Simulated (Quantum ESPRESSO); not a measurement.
# CeO2 (invented, started as CdI2): band edges, effective masses and transport, part 5 of 6

Wanted: the gap, valleys, effective masses and constant-relaxation-time transport of CeO2 (invented, started as CdI2).

Quantum ESPRESSO 7.5; DFT PBE, scalar-relativistic, plane waves, SSSP efficiency pseudopotentials.

So far, gap on the ground-state mesh (eV): step 2 (a first look on a coarse mesh) 1.22; step 3 (relaxation) 2.30. The relaxed cell has a = 3.621, c = 5.416 Å (conventional setting).

**7. Locating the extrema**

An extremum need not lie on a mesh point. Small steps around each candidate give slope and curvature, and a Newton step moves towards the true extremum.

File bands.in:

```
&control
  verbosity = 'high'
   calculation = 'bands'
   prefix = 'x'
   outdir = './tmp'
   pseudo_dir = './pseudo'
/
&system
  nbnd = 21
   ibrav = 0
   nat = 3
   ntyp = 2
   ecutwfc = 60.0
   ecutrho = 480.0
   occupations = 'fixed'
/
&electrons
  diago_full_acc = .true.
  diago_thr_init = 1.0d-9
   conv_thr = 1.0d-12
   mixing_beta = 0.7
   electron_maxstep = 100
/
ATOMIC_SPECIES
 Ce    140.1160  Ce.upf
 O      15.9990  O.upf
CELL_PARAMETERS angstrom
     3.621493131    0.000000000    0.000000000
    -1.810746566    3.136305051    0.000000000
     0.000000000    0.000000000    5.416138887
ATOMIC_POSITIONS crystal
 Ce     0.000000000   0.000000000   0.000000000
 O      0.333333333   0.666666667   0.167208150
 O      0.666666667   0.333333333   0.832791850
K_POINTS crystal
 19
   0.222222222  0.222222222 -0.500000000 1
   0.254297237  0.206184715 -0.500000000 1
   0.222222222  0.250000000 -0.500000000 1
   0.222222222  0.222222222 -0.452030080 1
   0.244902683  0.230523847 -0.500000000 1
   0.244902683  0.191240137 -0.500000000 1
   0.244902683  0.210881992 -0.466080144 1
   0.244902683  0.210881992 -0.533919856 1
   0.222222222  0.241864077 -0.466080144 1
   0.222222222  0.241864077 -0.533919856 1
   0.190147207  0.238259730 -0.500000000 1
   0.222222222  0.194444444 -0.500000000 1
   0.222222222  0.222222222 -0.547969920 1
   0.199541762  0.213920597 -0.500000000 1
   0.199541762  0.253204308 -0.500000000 1
   0.199541762  0.233562453 -0.533919856 1
   0.199541762  0.233562453 -0.466080144 1
   0.222222222  0.202580367 -0.533919856 1
   0.222222222  0.202580367 -0.466080144 1
```

Run with:

```sh
$ OMP_NUM_THREADS=1 mpirun -n 4 pw.x -nk 4 -in bands.in > bands.out
```

The log of the run:

```text
[banner, memory and clock lines left out]
Program PWSCF v.7.5

     file Ce.upf: wavefunction(s)  6S 0P 5D 0D 4F 0F renormalized
     file O.upf: wavefunction(s)  2P renormalized

     Atomic positions and unit cell read from directory:
     ./tmp/x.save/

     Message from routine setup:
     using ibrav=0 with symmetry is DISCOURAGED, use correct ibrav instead

     G-vector sticks info

     bravais-lattice index     =            0
     lattice parameter (alat)  =       6.8436  a.u.
     unit-cell volume          =     415.1379 (a.u.)^3
     number of atoms/cell      =            3
     number of atomic types    =            2
     number of electrons       =        24.00
     number of Kohn-Sham states=           21
     kinetic-energy cutoff     =      60.0000  Ry
     charge density cutoff     =     480.0000  Ry
     Exchange-correlation= SLA  PW   PBX  PBC
                           (   1   4   3   4   0   0   0)

     celldm(1)=   6.843630  celldm(2)=   0.000000  celldm(3)=   0.000000
     celldm(4)=   0.000000  celldm(5)=   0.000000  celldm(6)=   0.000000

     crystal axes: (cart. coord. in units of alat)
               a(1) = (   1.000000   0.000000   0.000000 )
               a(2) = (  -0.500000   0.866025   0.000000 )
               a(3) = (   0.000000   0.000000   1.495554 )

     reciprocal axes: (cart. coord. in units 2 pi/alat)
               b(1) = (  1.000000  0.577350 -0.000000 )
               b(2) = (  0.000000  1.154701  0.000000 )
               b(3) = (  0.000000 -0.000000  0.668648 )

     PseudoPot. # 1 for Ce read from file:
     ./pseudo/Ce.upf
     Pseudo is Projector augmented-wave + core cor, Zval = 12.0
     Shape of augmentation charge: BESSEL
     Using radial grid of 1102 points,  8 beta functions with:
                l(1) =   0
                l(2) =   0
                l(3) =   1
                l(4) =   1
                l(5) =   2
                l(6) =   2
                l(7) =   3
                l(8) =   3
     Q(r) pseudized with 0 coefficients

     PseudoPot. # 2 for O  read from file:
     ./pseudo/O.upf
     Pseudo is Projector augmented-wave + core cor, Zval =  6.0
     Shape of augmentation charge: BESSEL
     Using radial grid of 1095 points,  4 beta functions with:
                l(1) =   0
                l(2) =   0
                l(3) =   1
                l(4) =   1
     Q(r) pseudized with 0 coefficients

     atomic species   valence    mass     pseudopotential
     Ce               12.00   140.11600     Ce( 1.00)
     O                 6.00    15.99900     O ( 1.00)

     12 Sym. Ops., with inversion, found

   Cartesian axes

     site n.     atom                  positions (alat units)
         1        Ce     tau(   1) = (   0.0000000   0.0000000   0.0000000  )
         2        O      tau(   2) = (  -0.0000000   0.5773503   0.2500688  )
         3        O      tau(   3) = (   0.5000000   0.2886751   1.2454853  )

   Crystallographic axes

     site n.     atom                  positions (cryst. coord.)
         1        Ce     tau(   1) = (  0.0000000  0.0000000  0.0000000  )
         2        O      tau(   2) = (  0.3333333  0.6666667  0.1672082  )
         3        O      tau(   3) = (  0.6666667  0.3333333  0.8327919  )

     number of k points=    19
                       cart. coord. in units 2pi/alat
        k(    1) = (   0.2222222   0.3849002  -0.3343242), wk =   0.1052632
        k(    2) = (   0.2542972   0.3849002  -0.3343242), wk =   0.1052632
        k(    3) = (   0.2222222   0.4169752  -0.3343242), wk =   0.1052632
        k(    4) = (   0.2222222   0.3849002  -0.3022492), wk =   0.1052632
        k(    5) = (   0.2449027   0.4075806  -0.3343242), wk =   0.1052632
        k(    6) = (   0.2449027   0.3622197  -0.3343242), wk =   0.1052632
        [...]

                       cryst. coord.
        k(    1) = (   0.2222222   0.2222222  -0.5000000), wk =   0.1052632
        k(    2) = (   0.2542972   0.2061847  -0.5000000), wk =   0.1052632
        k(    3) = (   0.2222222   0.2500000  -0.5000000), wk =   0.1052632
        k(    4) = (   0.2222222   0.2222222  -0.4520301), wk =   0.1052632
        k(    5) = (   0.2449027   0.2305238  -0.5000000), wk =   0.1052632
        k(    6) = (   0.2449027   0.1912401  -0.5000000), wk =   0.1052632
        [...]

     Dense  grid:    73685 G-vectors     FFT dimensions: (  48,  48,  72)

     Smooth grid:    26067 G-vectors     FFT dimensions: (  36,  36,  54)

     Dynamical RAM for                 wfc:       1.04 MB

     Dynamical RAM for     wfc (w. buffer):       1.04 MB

     Dynamical RAM for           str. fact:       2.25 MB

     Dynamical RAM for           local pot:       0.00 MB

     Dynamical RAM for          nlocal pot:       2.39 MB

     Dynamical RAM for                qrad:       8.44 MB

     Dynamical RAM for          rho,v,vnew:       7.17 MB

     Dynamical RAM for           G-vectors:       4.42 MB

     Dynamical RAM for          h,s,v(r/c):       0.08 MB

     Dynamical RAM for          <psi|beta>:       0.02 MB

     Dynamical RAM for                 psi:       2.09 MB

     Dynamical RAM for                hpsi:       2.09 MB

     Dynamical RAM for                spsi:       2.09 MB

     Dynamical RAM for      wfcinit/wfcrot:       2.10 MB

     Dynamical RAM for           addusdens:     157.41 MB

     The potential is recalculated from file :
     ./tmp/x.save/charge-density

     Starting wfcs are   40 randomized atomic wfcs
     Checking if some PAW data can be deallocated...
       PAW data deallocated on    2 nodes for type:  1
       PAW data deallocated on    2 nodes for type:  2

     Band Structure Calculation
     Davidson diagonalization with overlap

     Computing kpt #:     1  of     5 on this pool

     Computing kpt #:     2  of     5 on this pool

     Computing kpt #:     3  of     5 on this pool

     Computing kpt #:     4  of     5 on this pool

     Computing kpt #:     5  of     5 on this pool

     ethr =  1.00E-09,  avg # of iterations = 33.5

     End of band structure calculation

          k = 0.2222 0.3849-0.3343 (  3256 PWs)   bands (ev):

   -27.5319 -13.4204 -12.3313 -10.3985  -8.8312  -7.6999   2.5922   2.8953
     2.9865   3.6834   4.1347   4.3769   6.8340   6.8864   6.9481   7.0800
     7.1622   7.3631   7.7581  11.3372  11.4250

          k = 0.2543 0.3849-0.3343 (  3250 PWs)   bands (ev):

   -27.5235 -13.4634 -12.3485 -10.3957  -8.8588  -7.6591   2.5576   2.9456
     3.0764   3.7233   4.1275   4.3705   6.8390   6.8883   6.9417   7.0790
     7.1340   7.3646   7.7540  11.2879  11.4397

          k = 0.2222 0.4170-0.3343 (  3246 PWs)   bands (ev):

   -27.5180 -13.4689 -12.4005 -10.3924  -8.8191  -7.6758   2.5960   2.9998
     3.0721   3.7385   4.1172   4.3637   6.8425   6.8918   6.9361   7.0808
     7.1254   7.3489   7.7492  11.2580  11.4710

          k = 0.2222 0.3849-0.3022 (  3249 PWs)   bands (ev):

   -27.5319 -13.4205 -12.3312 -10.3983  -8.8311  -7.6999   2.5929   2.8920
     2.9921   3.6842   4.1308   4.3756   6.8341   6.8867   6.9481   7.0797
     7.1619   7.3628   7.7583  11.2929  11.4238

     [... levels at further points cut ...]
          k = 0.2222 0.3622-0.3116 (  3253 PWs)   bands (ev):

   -27.5425 -13.3800 -12.2832 -10.3950  -8.8472  -7.7173   2.5760   2.8102
     2.9489   3.6531   4.1355   4.3773   6.8274   6.8825   6.9585   7.0775
     7.1880   7.3778   7.7646  11.3702  11.3886

     XML data file, pseudopotentials, collected wavefunctions
```

It took 5.6 s on 4 MPI ranks of Arm Neoverse V2, shared host; peak memory 0.23 GiB.

**8. Locating the extrema**

File bands.in:

```
&control
  verbosity = 'high'
   calculation = 'bands'
   prefix = 'x'
   outdir = './tmp'
   pseudo_dir = './pseudo'
/
&system
  nbnd = 21
   ibrav = 0
   nat = 3
   ntyp = 2
   ecutwfc = 60.0
   ecutrho = 480.0
   occupations = 'fixed'
/
&electrons
  diago_full_acc = .true.
  diago_thr_init = 1.0d-9
   conv_thr = 1.0d-12
   mixing_beta = 0.7
   electron_maxstep = 100
/
ATOMIC_SPECIES
 Ce    140.1160  Ce.upf
 O      15.9990  O.upf
CELL_PARAMETERS angstrom
     3.621493131    0.000000000    0.000000000
    -1.810746566    3.136305051    0.000000000
     0.000000000    0.000000000    5.416138887
ATOMIC_POSITIONS crystal
 Ce     0.000000000   0.000000000   0.000000000
 O      0.333333333   0.666666667   0.167208150
 O      0.666666667   0.333333333   0.832791850
K_POINTS crystal
 19
   0.215577227  0.215577227 -0.500000000 1
   0.226268899  0.210231391 -0.500000000 1
   0.215577227  0.224836486 -0.500000000 1
   0.215577227  0.215577227 -0.484010027 1
   0.223137380  0.218344435 -0.500000000 1
   0.223137380  0.205249865 -0.500000000 1
   0.223137380  0.211797150 -0.488693381 1
   0.223137380  0.211797150 -0.511306619 1
   0.215577227  0.222124512 -0.488693381 1
   0.215577227  0.222124512 -0.511306619 1
   0.204885555  0.220923063 -0.500000000 1
   0.215577227  0.206317968 -0.500000000 1
   0.215577227  0.215577227 -0.515989973 1
   0.208017073  0.212810019 -0.500000000 1
   0.208017073  0.225904589 -0.500000000 1
   0.208017073  0.219357304 -0.511306619 1
   0.208017073  0.219357304 -0.488693381 1
   0.215577227  0.209029942 -0.511306619 1
   0.215577227  0.209029942 -0.488693381 1
```

The log of the run:

```text
[banner, memory and clock lines left out]
Program PWSCF v.7.5

     file Ce.upf: wavefunction(s)  6S 0P 5D 0D 4F 0F renormalized
     file O.upf: wavefunction(s)  2P renormalized

     Atomic positions and unit cell read from directory:
     ./tmp/x.save/

     Message from routine setup:
     using ibrav=0 with symmetry is DISCOURAGED, use correct ibrav instead

     G-vector sticks info

     bravais-lattice index     =            0
     lattice parameter (alat)  =       6.8436  a.u.
     unit-cell volume          =     415.1379 (a.u.)^3
[...]
7.1720   7.3697   7.7607  11.3604  11.4091

          k = 0.2156 0.3841-0.3343 (  3248 PWs)   bands (ev):

[...]
7.1673   7.3662   7.7594  11.3490  11.4172

          k = 0.2156 0.3734-0.3236 (  3250 PWs)   bands (ev):

[...]
7.1808   7.3715   7.7623  11.3715  11.4008

     [... levels at further points cut ...]
          k = 0.2156 0.3658-0.3268 (  3246 PWs)   bands (ev):

   -27.5427 -13.3772 -12.2864 -10.3952  -8.8411  -7.7223   2.5836   2.8135
     2.9371   3.6500   4.1370   4.3779   6.8272   6.8827   6.9583   7.0774
     7.1903   7.3759   7.7643  11.3880  11.3951

     XML data file, pseudopotentials, collected wavefunctions
```

Wall time 5.5 s (4 MPI ranks); peak memory 0.23 GiB.

[end of part 5 of 6]

[Launcher and loader lines and one remark on files are left out of these logs.]

[Logs are printed without paths, hosts, clocks, repeated set-up lines and the standing remarks that a program may print on its own settings, such as how far it seeks lower states.]

[Hosts, paths, dates, database ids (printed as entryN), source tags and the programs' standing remarks are cut or masked in the printed files.]
